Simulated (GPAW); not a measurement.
Computed results, one entry a study.

```xyz
3
Lattice="4.846 0.000 0.000 -2.423 4.197 0.000 0.000 0.000 17.579" Properties=species:S:1:pos:R:3 subject="STM contrast on 1T-SrI2 monolayer" method="GPAW, PAW setups; slab in vacuum (and 1 further level or step)" program="GPAW 26.7.0" settings_of_one_run="mode pw, cutoff 400 eV, PBE, k mesh (9, 9), fermi-dirac smearing, smearing width 0.05 eV, nbands 160, dipole on, probe 4.8 Å, height 4 Å, vac 7 Å, STM (-2, -1, 1.5) V" cost="2 runs, 5.6 min in all on 1 thread of Intel Xeon 6975P-C (Granite Rapids), shared host (the runs of this entry)" notes="The layer’s cell and atoms come from the relaxation; spin-orbit coupling and temperature are left out." work_function_both_faces_fermi_level_placed_in_the_gap_by_the_smearing="4.48 eV" ionisation_energy_from_the_upper_face_highest_filled_level_on_the_mesh="6.91 eV" electron_affinity_from_the_upper_face_lowest_empty_kohn_sham_level_on_the_mesh="2.52 eV" dipole_along_the_normal="6.1e-4 e Å"
I     2.423    1.399    7.000
Sr    0.000    0.000    8.789
I     0.000    2.798   10.579
```

[Logs are printed without paths, hosts, clocks, repeated set-up lines and the standing remarks that a program may print on its own settings, such as how far it seeks lower states.]

[Hosts, paths, dates, database ids (printed as entryN), source tags and the programs' standing remarks are cut or masked in the printed files.]
